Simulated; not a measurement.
# Simulated STM of Ag(110)-(2x1)-S, hollow site

What would an STM show on Ag(110)-(2x1)-S, hollow site at several biases?

Program: an electronic-structure code. Level of theory: plane-wave DFT, PBE-D3(BJ), built-in PAW, in the first sound run; inputs show where later runs differ. Results are calculated unless marked as measured.

### Step 1. Starting point

The cell holds 11 atoms: 10 Ag and 1 S. Cell: a = 4.090 Å, b = 5.784 Å, c = 23.284 Å, α = 90.0°, β = 90.0°, γ = 90.0°. Vacuum lies along c.

### Step 2. Relaxing the slab

The structure is relaxed first, because levels and dipoles at a surface follow the positions of the outer atoms.

File input.yaml:

```yaml
crystal:
  lattice:
    - [4.09, 0.0, 0.0]
    - [0.0, 5.7841334701, 0.0]
    - [0.0, 0.0, 23.2841334701]
  atoms:
    - { symbol: Ag, position: [0.0, 0.0, 0.3650554577] }
    - { symbol: Ag, position: [0.0, 0.5, 0.3650554577] }
    - { symbol: Ag, position: [0.5, 0.25, 0.4271592662] }
    - { symbol: Ag, position: [0.5, 0.75, 0.4271592662] }
    - { symbol: Ag, position: [0.0, 0.0, 0.4892630748] }
    - { symbol: Ag, position: [0.0, 0.5, 0.4892630748] }
    - { symbol: Ag, position: [0.5, 0.25, 0.5513668833] }
    - { symbol: Ag, position: [0.5, 0.75, 0.5513668833] }
    - { symbol: Ag, position: [0.0, 0.0, 0.6134706919] }
    - { symbol: Ag, position: [0.0, 0.5, 0.6134706919] }
    - { symbol: S, position: [0.5, 0.25, 0.6349445423] }
kpoints:
  mp_grid: { grid: [7, 5, 1] }
hamiltonian:
  xc: pbe
  dispersion: d3bj
scf:
  occupations: { method: fermi_dirac, width: 0.1 }
  convergence: { dr2_threshold: 1.0e-08 }
efield:
  axis: 3
  dipole_correction: true
  ramp_position: 0.97
  ramp_width: 0.06
relax:
  f_tol: 0.015
  max_steps: 90
  constraints: [{ sites: [0, 1, 2, 3] }]
output:
  write_potential: true
  write_density: true
  volumetric_format: npy
```

On the command line:

```sh
dft run input.yaml --threads 4 --pin off --max-ram 6144MiB --backend cpu --events-out ev --progress --plain --runs-dir out
```

Numbers of over 12 decimals in the logs are rounded to 6 here.

What it wrote:

```text
Engine: dft, aarch64-unknown-linux-gnu
Pseudopotentials: kind: paw
Pseudopotential: Ag, paw, valence charge 19, recommended cutoff 420 eV (normal), Ag.paw
Pseudopotential: S, paw, valence charge 6, recommended cutoff 420 eV (normal), S.paw
Functional definition: PBE
  parameter kappa = 0.804
  parameter beta = 0.066725
  exchange = pbe_x(kappa = kappa, mu = beta*pi^2/3)
  correlation = pbe_c(beta = beta)
Crystal: 11 atoms, lattice volume = 550.835 Å³
Basis set: ecut = 420 eV, 10779 PW (Γ), exchange–correlation on 60×80×320 points (8 copies of the dense FFT grid, shifted against one another)
Bands: 118, of which v1, the nominal top of the filled ones, is band 98 counted from 1 (97 counted from 0)
Symmetry: 4 space group operations
Space group: Pmm2 (ITA 25), of the structure as read, at distance tolerance 8.2e-5 Å
k-points: 12 of 35
Non-local potential: Ag, projectors of the file, l = 0: 3, l = 1: 2, l = 2: 2, l = 3: 1
Non-local potential: S, projectors of the file, l = 0: 2, l = 1: 2, l = 2: 2
PAW form: soft (Blöchl's): semilocal exchange-correlation on the pseudo side does not see the compensation charge
PAW one-centre angular grid: Ag, 590 points (default); XC on 64 Gauss nodes
PAW one-centre angular grid: S, 110 points (default); XC on 64 Gauss nodes
Initial density: superposition of atomic densities (neutral atoms: chi_scale 0, normalization atom), corrected by the library's trained network
Initial wavefunctions: pseudopotential atomic-orbital guess
Functional: x = pbe(κ = 0.804, μ = 0.219515), c = pbe(β = 0.066725)
SCF iter   1: F=—  HF=-76808.219172 eV  |F-HF|=—  |Δ(HF+E_count)|=         —  Δρ=2.74e-3  dr2=6.10e-1  ethr=1.77e-3  p=-0.114 e·Å  D=-3.75e-2 V/Å  ΔV_dip=0.87 eV  dr2_dipole=2.56e-1  V_vac-E_F(+/−)=4.83/3.95 eV  ⟨swp⟩=7.6  Hψ=5864  notcnv=0  defer=59
efield: sawtooth ramp at fractional position 0.9700 (set: `efield.ramp_position`, or a place that a band, a saddle search or an elastic batch's reference lends), width 0.0600; the density the first Hamiltonian is built on has a dipole p = -0.114 e·Å; the dipole correction subtracts the counter field D = -3.75e-2 V/Å, which shifts the + side's vacuum level by +0.87 eV against the − side's; the planar-averaged density in the ramp window peaks in size at 5.5e-6 e/Å³
preconditioner: auto → LDOS  [metal: Δε(μ)=0.100 eV  Ē_g=9.129 eV  σ=0.100 eV  W_gap=0.23  n_scr=118 (ndim 8)  ℏωp=17.0 eV  f_vac=0.617  D(μ)=3.37/eV (n_scr^D=6)  β→1.0]
SCF iter   2: F=—  HF=-76808.208823 eV  |F-HF|=—  |Δ(HF+E_count)|=   1.03e-2  Δρ=1.87e-3  dr2=3.68e-2  ethr=3.11e-4  p=-0.058 e·Å  D=-1.89e-2 V/Å  ΔV_dip=0.44 eV  dr2_dipole=5.49e-3  V_vac-E_F(+/−)=4.73/4.29 eV  ⟨swp⟩=2.1  Hψ=2387  notcnv=0  defer=104
SCF iter   3: F=—  HF=-76808.202316 eV  |F-HF|=—  |Δ(HF+E_count)|=   6.51e-3  Δρ=8.51e-4  dr2=5.80e-3  ethr=1.88e-5  p=-0.067 e·Å  D=-2.19e-2 V/Å  ΔV_dip=0.51 eV  dr2_dipole=2.34e-4  V_vac-E_F(+/−)=4.72/4.22 eV  ⟨swp⟩=2.9  Hψ=2494  notcnv=0  defer=104
SCF iter   4: F=—  HF=-76808.200843 eV  |F-HF|=—  |Δ(HF+E_count)|=   1.47e-3  Δρ=1.52e-4  dr2=2.37e-4  ethr=2.96e-6  p=-0.067 e·Å  D=-2.19e-2 V/Å  ΔV_dip=0.51 eV  dr2_dipole=5.48e-5  V_vac-E_F(+/−)=4.74/4.23 eV  ⟨swp⟩=2.9  Hψ=2479  notcnv=0  defer=104
SCF iter   5: F=—  HF=-76808.200819 eV  |F-HF|=—  |Δ(HF+E_count)|=   2.46e-5  Δρ=6.58e-5  dr2=3.04e-5  ethr=1.21e-7  p=-0.066 e·Å  D=-2.17e-2 V/Å  ΔV_dip=0.51 eV  dr2_dipole=1.78e-7  V_vac-E_F(+/−)=4.73/4.23 eV  ⟨swp⟩=3.5  Hψ=2764  notcnv=0  defer=104
SCF iter   6: F=—  HF=-76808.200934 eV  |F-HF|=—  |Δ(HF+E_count)|=   1.16e-4  Δρ=2.01e-5  dr2=2.86e-6  ethr=1.55e-8  p=-0.066 e·Å  D=-2.17e-2 V/Å  ΔV_dip=0.51 eV  dr2_dipole=7.53e-9  V_vac-E_F(+/−)=4.73/4.23 eV  ⟨swp⟩=2.2  Hψ=2012  notcnv=0  defer=104
SCF iter   7: F=—  HF=-76808.200953 eV  |F-HF|=—  |Δ(HF+E_count)|=   1.87e-5  Δρ=7.04e-6  dr2=3.03e-7  ethr=1.46e-9  p=-0.066 e·Å  D=-2.17e-2 V/Å  ΔV_dip=0.51 eV  dr2_dipole=9.21e-11  V_vac-E_F(+/−)=4.73/4.23 eV  ⟨swp⟩=2.0  Hψ=2333  notcnv=0  defer=103
SCF iter   8: F=—  HF=-76808.200953 eV  |F-HF|=—  |Δ(HF+E_count)|=   3.66e-7  Δρ=2.53e-6  dr2=3.71e-8  ethr=1.55e-10  p=-0.066 e·Å  D=-2.17e-2 V/Å  ΔV_dip=0.51 eV  dr2_dipole=1.86e-10  V_vac-E_F(+/−)=4.73/4.23 eV  ⟨swp⟩=2.0  Hψ=2151  notcnv=0  defer=103
SCF iter   9: F=-76808.200953 eV  HF=-76808.200953 eV  |F-HF|=1.67e-8  |Δ(HF+E_count)|=   4.65e-8  Δρ=9.33e-7  dr2=5.29e-9  ethr=5.10e-12  p=-0.066 e·Å  D=-2.17e-2 V/Å  ΔV_dip=0.51 eV  dr2_dipole=4.54e-11  V_vac-E_F(+/−)=4.73/4.23 eV  ⟨swp⟩=9.2  Hψ=8980  notcnv=0
SCF 1 converged in 9 iterations: F = -76808.200953 eV  dr2 = 5.29e-9
  greatest PAW one-centre occupation: 1.000 electrons in one spin orbital (limit 2), on the Ag atom at site 2 (counted from 0), in its partial waves of l = 0
relax step   1: F+E_penalty+E_count = -76808.20095333 eV  Δ(F+E_penalty+E_count) = +0.000e0 eV  max|allowed force component| = 1.005e1 eV/Å  Δτ_max = 0.0000 Å  (9 SCF iters, accepted)
Initial density: handed on by an earlier stage of this run
Initial wavefunctions: those handed on with the density
iter 1 solved again at ethr=2.30e-4 eV; its pass at ethr=3.10e-3 eV (dr2=4.51e-1 eV) is discarded
SCF iter   1: F=—  HF=-76809.968392 eV  |F-HF|=—  |Δ(HF+E_count)|=         —  Δρ=5.83e-3  dr2=4.57e-1  ethr=2.30e-4  p=-0.066 e·Å  D=-2.17e-2 V/Å  ΔV_dip=0.51 eV  dr2_dipole=1.34e-1  V_vac-E_F(+/−)=4.83/4.32 eV  ⟨swp⟩=1.8  Hψ=5606  notcnv=0  defer=109
efield: sawtooth ramp at fractional position 0.9700 (set: `efield.ramp_position`, or a place that a band, a saddle search or an elastic batch's reference lends), width 0.0600; the density the first Hamiltonian is built on has a dipole p = -0.066 e·Å; the dipole correction subtracts the counter field D = -2.17e-2 V/Å, which shifts the + side's vacuum level by +0.51 eV against the − side's; the planar-averaged density in the ramp window peaks in size at 3.9e-7 e/Å³
preconditioner: auto → LDOS  [metal: Δε(μ)=0.022 eV  Ē_g=9.020 eV  σ=0.100 eV  W_gap=0.05  n_scr=118 (ndim 8)  ℏωp=17.0 eV  f_vac=0.612  D(μ)=3.01/eV (n_scr^D=6)  β→1.0]
SCF iter   2: F=—  HF=-76809.965286 eV  |F-HF|=—  |Δ(HF+E_count)|=   3.11e-3  Δρ=6.32e-3  dr2=2.37e-1  ethr=2.30e-4  p=-0.135 e·Å  D=-4.43e-2 V/Å  ΔV_dip=1.03 eV  dr2_dipole=1.93e-2  V_vac-E_F(+/−)=5.17/4.14 eV  ⟨swp⟩=2.2  Hψ=2556  notcnv=0  defer=109
SCF iter   3: F=—  HF=-76809.913755 eV  |F-HF|=—  |Δ(HF+E_count)|=   5.15e-2  Δρ=6.49e-4  dr2=3.14e-3  ethr=1.21e-4  p=-0.114 e·Å  D=-3.74e-2 V/Å  ΔV_dip=0.87 eV  dr2_dipole=4.56e-4  V_vac-E_F(+/−)=5.07/4.20 eV  ⟨swp⟩=2.1  Hψ=2939  notcnv=0  defer=105
[...]
SCF iter   5: F=—  HF=-76810.051378 eV  |F-HF|=—  |Δ(HF+E_count)|=   1.74e-4  Δρ=5.14e-5  dr2=2.01e-5  ethr=3.58e-7  p=-0.136 e·Å  D=-4.46e-2 V/Å  ΔV_dip=1.04 eV  dr2_dipole=4.96e-7  V_vac-E_F(+/−)=5.21/4.17 eV  ⟨swp⟩=2.2  Hψ=2012  notcnv=0  defer=106
SCF iter   6: F=—  HF=-76810.051491 eV  |F-HF|=—  |Δ(HF+E_count)|=   1.13e-4  Δρ=1.95e-5  dr2=2.51e-6  ethr=1.02e-8  p=-0.136 e·Å  D=-4.46e-2 V/Å  ΔV_dip=1.04 eV  dr2_dipole=2.10e-9  V_vac-E_F(+/−)=5.21/4.17 eV  ⟨swp⟩=3.2  Hψ=2843  notcnv=0  defer=106
SCF iter   7: F=—  HF=-76810.051538 eV  |F-HF|=—  |Δ(HF+E_count)|=   4.79e-5  Δρ=4.45e-6  dr2=1.92e-7  ethr=1.28e-9  p=-0.136 e·Å  D=-4.46e-2 V/Å  ΔV_dip=1.04 eV  dr2_dipole=8.78e-10  V_vac-E_F(+/−)=5.21/4.17 eV  ⟨swp⟩=2.1  Hψ=2214  notcnv=0  defer=105
SCF iter   8: F=-76810.051539 eV  HF=-76810.051539 eV  |F-HF|=2.74e-8  |Δ(HF+E_count)|=   1.68e-7  Δρ=1.22e-6  dr2=6.77e-9  ethr=5.10e-12  p=-0.136 e·Å  D=-4.46e-2 V/Å  ΔV_dip=1.04 eV  dr2_dipole=8.01e-13  V_vac-E_F(+/−)=5.21/4.17 eV  ⟨swp⟩=8.0  Hψ=9789  notcnv=0
SCF 3 converged in 8 iterations: F = -76810.051539 eV  dr2 = 6.77e-9
relax step   3: F+E_penalty+E_count = -76810.05153869 eV  Δ(F+E_penalty+E_count) = -1.384e-1 eV  max|allowed force component| = 7.154e-1 eV/Å  Δτ_max = 0.1800 Å  (8 SCF iters, accepted)
[...]
relax step   4: F+E_penalty+E_count = -76810.08482775 eV  Δ(F+E_penalty+E_count) = -3.329e-2 eV  max|allowed force component| = 5.848e-2 eV/Å  Δτ_max = 0.0869 Å  (8 SCF iters, accepted)
SCF iter   1: F=—  HF=-76810.086852 eV  |F-HF|=—  |Δ(HF+E_count)|=         —  Δρ=4.27e-4  dr2=1.77e-3  ethr=1.61e-5  p=-0.154 e·Å  D=-5.04e-2 V/Å  ΔV_dip=1.17 eV  dr2_dipole=5.04e-4  V_vac-E_F(+/−)=5.33/4.16 eV  ⟨swp⟩=2.9  Hψ=2639  notcnv=0  defer=106
efield: sawtooth ramp at fractional position 0.9700 (set: `efield.ramp_position`, or a place that a band, a saddle search or an elastic batch's reference lends), width 0.0600; the density the first Hamiltonian is built on has a dipole p = -0.154 e·Å; the dipole correction subtracts the counter field D = -5.04e-2 V/Å, which shifts the + side's vacuum level by +1.17 eV against the − side's; the planar-averaged density in the ramp window peaks in size at 4.5e-7 e/Å³
preconditioner: auto → LDOS  [metal: Δε(μ)=0.102 eV  Ē_g=8.973 eV  σ=0.100 eV  W_gap=0.24  n_scr=118 (ndim 8)  ℏωp=17.0 eV  f_vac=0.607  D(μ)=3.23/eV (n_scr^D=6)  β→1.0]
SCF iter   2: F=—  HF=-76810.086724 eV  |F-HF|=—  |Δ(HF+E_count)|=   1.28e-4  Δρ=3.11e-4  dr2=8.56e-4  ethr=9.05e-7  p=-0.148 e·Å  D=-4.86e-2 V/Å  ΔV_dip=1.13 eV  dr2_dipole=8.94e-5  V_vac-E_F(+/−)=5.30/4.17 eV  ⟨swp⟩=2.0  Hψ=2513  notcnv=0  defer=106
SCF iter   3: F=—  HF=-76810.086505 eV  |F-HF|=—  |Δ(HF+E_count)|=   2.19e-4  Δρ=7.21e-5  dr2=5.99e-5  ethr=4.37e-7  p=-0.150 e·Å  D=-4.94e-2 V/Å  ΔV_dip=1.15 eV  dr2_dipole=5.82e-6  V_vac-E_F(+/−)=5.31/4.16 eV  ⟨swp⟩=2.0  Hψ=2189  notcnv=0  defer=106
SCF iter   4: F=—  HF=-76810.086579 eV  |F-HF|=—  |Δ(HF+E_count)|=   7.37e-5  Δρ=1.76e-5  dr2=2.84e-6  ethr=3.05e-8  p=-0.150 e·Å  D=-4.92e-2 V/Å  ΔV_dip=1.15 eV  dr2_dipole=2.94e-8  V_vac-E_F(+/−)=5.31/4.16 eV  ⟨swp⟩=3.0  Hψ=2577  notcnv=0  defer=106
SCF iter   5: F=—  HF=-76810.086631 eV  |F-HF|=—  |Δ(HF+E_count)|=   5.21e-5  Δρ=4.59e-6  dr2=1.05e-7  ethr=1.45e-9  p=-0.150 e·Å  D=-4.92e-2 V/Å  ΔV_dip=1.15 eV  dr2_dipole=4.14e-11  V_vac-E_F(+/−)=5.31/4.16 eV  ⟨swp⟩=2.5  Hψ=2161  notcnv=0  defer=106
SCF iter   6: F=—  HF=-76810.086631 eV  |F-HF|=—  |Δ(HF+E_count)|=   1.58e-7  Δρ=1.92e-6  dr2=2.04e-8  ethr=5.10e-12  p=-0.150 e·Å  D=-4.92e-2 V/Å  ΔV_dip=1.15 eV  dr2_dipole=6.49e-10  V_vac-E_F(+/−)=5.31/4.16 eV  ⟨swp⟩=9.8  Hψ=9460  notcnv=0
SCF iter   7: F=-76810.086631 eV  HF=-76810.086631 eV  |F-HF|=1.14e-8  |Δ(HF+E_count)|=   3.85e-8  Δρ=4.92e-7  dr2=1.06e-9  ethr=5.10e-12  p=-0.150 e·Å  D=-4.92e-2 V/Å  ΔV_dip=1.15 eV  dr2_dipole=1.05e-11  V_vac-E_F(+/−)=5.31/4.16 eV  ⟨swp⟩=8.2  Hψ=8319  notcnv=0
SCF 5 converged in 7 iterations: F = -76810.086631 eV  dr2 = 1.06e-9
relax step   5: F+E_penalty+E_count = -76810.08663093 eV  Δ(F+E_penalty+E_count) = -1.803e-3 eV  max|allowed force component| = 8.982e-3 eV/Å  Δτ_max = 0.0178 Å  (7 SCF iters, accepted)
NSCF: frozen V_eff on 12 k-points
the band table was solved once a step of the walk had ended and its energy, with any forces and stress, was formed, with the checks that follow a solve (7809 applications of the Hamiltonian). They found nothing against the state; the energy, forces and stress were not computed again (output.eigenvalues in the input reference)
SCF converged after 7 iterations
Free energy (F): -76810.086631 eV
Harris-Foulkes:  -76810.086631 eV  (|F-HF|=1.14e-8)
Internal energy: -76809.979791 eV  (E = F + TS)
E sigma→0 (E₀):  -76810.033211 eV
Entropy (-TS):   -0.106840 eV (-9.713 meV/atom)
Fermi energy:    2.501356 eV
Dipole field:    D = -0.049205 V/Å  (p = -0.149784 e·Å, saw-weighted, corrected)
Work function:   Φ+ = 5.3085 eV   Φ− = 4.1628 eV
Levels:          The Fermi level and band energies are counted from a zero that moves with the ramp; work functions are not
--- Per-component energies (eV) ---
  E_band       = -5144.928810
  E_kinetic    = 5377.862532
  E_local      = -285865.222695  (includes V_loc(G=0)·N_el)
  E_nonlocal   = 832.547942
  E_hartree    = 140533.440931
  E_xc         = -1941.003069
  E_vxc        = -2429.631764  (∫ρ·V_xc dr)
  E_paw        = -39624.133065  (= ΣΔE_a)
  E_vpaw       = -4126.231307  (= ΣTr[D̂ρ^β])
  E_aug_tail   = 0.003224  (compensation charges beyond the density's cutoff)
  E_efield     = 0.003685  (sawtooth field / dipole correction)
  E_vefield    = -1.138772  (∫n·V_field dr)
  E_ewald      = 103880.962023
  E_disp       = -4.441299  (pairwise vdW)
  E_smearing   = -0.106840  (= −TS)
  E_closure    = -0.000000  (closes the sum)
  Σ components = -76810.086631   (vs F -76810.086631, Δ=0.00e0)
--- Forces (eV/Å), atoms counted from 1 ---
  atom   1  Ag     0.00000000     0.06760743     0.20616964
  atom   2  Ag     0.00000000    -0.06760743     0.20616964
  atom   3  Ag    -0.00000000     0.00000000    -0.21711077
  atom   4  Ag    -0.00000000     0.00000000    -0.20484263
  atom   5  Ag     0.00000000     0.00043443    -0.00074841
  atom   6  Ag    -0.00000000    -0.00043443    -0.00074841
  atom   7  Ag     0.00000000     0.00000000     0.00383860
  atom   8  Ag     0.00000000     0.00000000     0.00462659
  atom   9  Ag    -0.00000000    -0.00898164    -0.00202319
  atom  10  Ag     0.00000000     0.00898164    -0.00202319
  atom  11  S      0.00000000     0.00000000     0.00669324
  max |Σ_I F_I| component: 1.11e-6 eV/Å
--- Band table (eV; the first three rows and the last of 12) ---
  k-point 0: bands = [... 94 lower, 1.2080, 1.6839, 1.8580, 2.4327, 2.4726, 3.5017, 3.6589, 3.9497, ... 16 higher]
  k-point 1: bands = [... 94 lower, 0.7562, 1.1061, 1.8816, 2.0318, 2.5958, 3.9203, 4.4398, 4.7402, ... 16 higher]
  k-point 2: bands = [... 94 lower, -0.2605, 0.9237, 1.6056, 2.2723, 2.7499, 4.0441, 4.7127, 5.7305, ... 16 higher]
  k-point 11: bands = [... 94 lower, 0.8707, 1.2561, 1.5927, 1.9078, 2.4834, 2.9317, 3.5299, 4.2063, ... 16 higher]
--- Relaxed structure (5 steps of the walk, 5 accepted, 0 SCFs on fresh bases) ---
  F+E_penalty+E_count = -76810.08663093 eV   max|allowed force component| = 8.982e-3 eV/Å
  atoms:
    - { symbol: Ag, position: [0.0, 0.0, 0.365055] }
    - { symbol: Ag, position: [0.0, 0.5, 0.365055] }
    - { symbol: Ag, position: [0.5, 0.25, 0.427159] }
    - { symbol: Ag, position: [0.5, 0.75, 0.427159] }
    - { symbol: Ag, position: [6.9824976981088785e-19, -0.00434132, 0.490000] }
    - { symbol: Ag, position: [6.982497698108877e-19, 0.504341, 0.490000] }
    - { symbol: Ag, position: [0.5, 0.25, 0.547102] }
    - { symbol: Ag, position: [0.5, 0.75, 0.554769] }
    - { symbol: Ag, position: [2.5670662433989598e-18, -0.00313831, 0.616178] }
    - { symbol: Ag, position: [2.5670662433989598e-18, 0.503138, 0.616178] }
    - { symbol: S, position: [0.5, 0.25, 0.654189] }
```

Run time: 1.9 min. Hardware: 4 threads of Arm Neoverse V1, shared host; peak memory 1.7 GiB; 7.3 min of CPU time.

Step by step:

| step | energy less that of the first step (eV) | largest force component (eV/Å) |
| --- | --- | --- |
| 1 | 0.0000 | 10.0533 |
| 2 | -1.7122 | 1.7572 |
| 3 | -1.8506 | 0.7154 |
| 4 | -1.8839 | 0.0585 |
| 5 | -1.8857 | 0.0090 |

The run keeps the 4 symmetry operations that it works with, so distortions that break them were not tested.

The atoms that moved most (Å):

| atom | dx | dy | dz | length |
| --- | --- | --- | --- | --- |
| S11 | 0.000 | 0.000 | 0.448 | 0.448 |
| Ag7 | 0.000 | 0.000 | -0.099 | 0.099 |
| Ag8 | 0.000 | 0.000 | 0.079 | 0.079 |
| Ag10 | 0.000 | 0.018 | 0.063 | 0.066 |
| Ag9 | 0.000 | -0.018 | 0.063 | 0.066 |
| Ag6 | 0.000 | 0.025 | 0.017 | 0.030 |
| Ag5 | 0.000 | -0.025 | 0.017 | 0.030 |

This step gave:

- energy at zero smearing: -76810.0332 eV
- work function, upper face: 5.309 eV
- work function, lower face: 4.163 eV
- dipole along the normal: -0.1498 e·Å
- step between the vacuum levels: 1.146 eV

The relaxation took 5 steps and lowered the energy by 1.9 eV; the largest force on the free atoms ends at 0.0090 eV/Å.

The work function of the upper face is 5.31 eV.

(Continued in part 2 of 4.)

[Logs are printed without paths, hosts, clocks, repeated set-up lines and the standing remarks that a program may print on its own settings, such as how far it seeks lower states.]

[Hosts, paths, dates, database ids (printed as entryN), source tags and the programs' standing remarks are cut or masked in the printed files.]
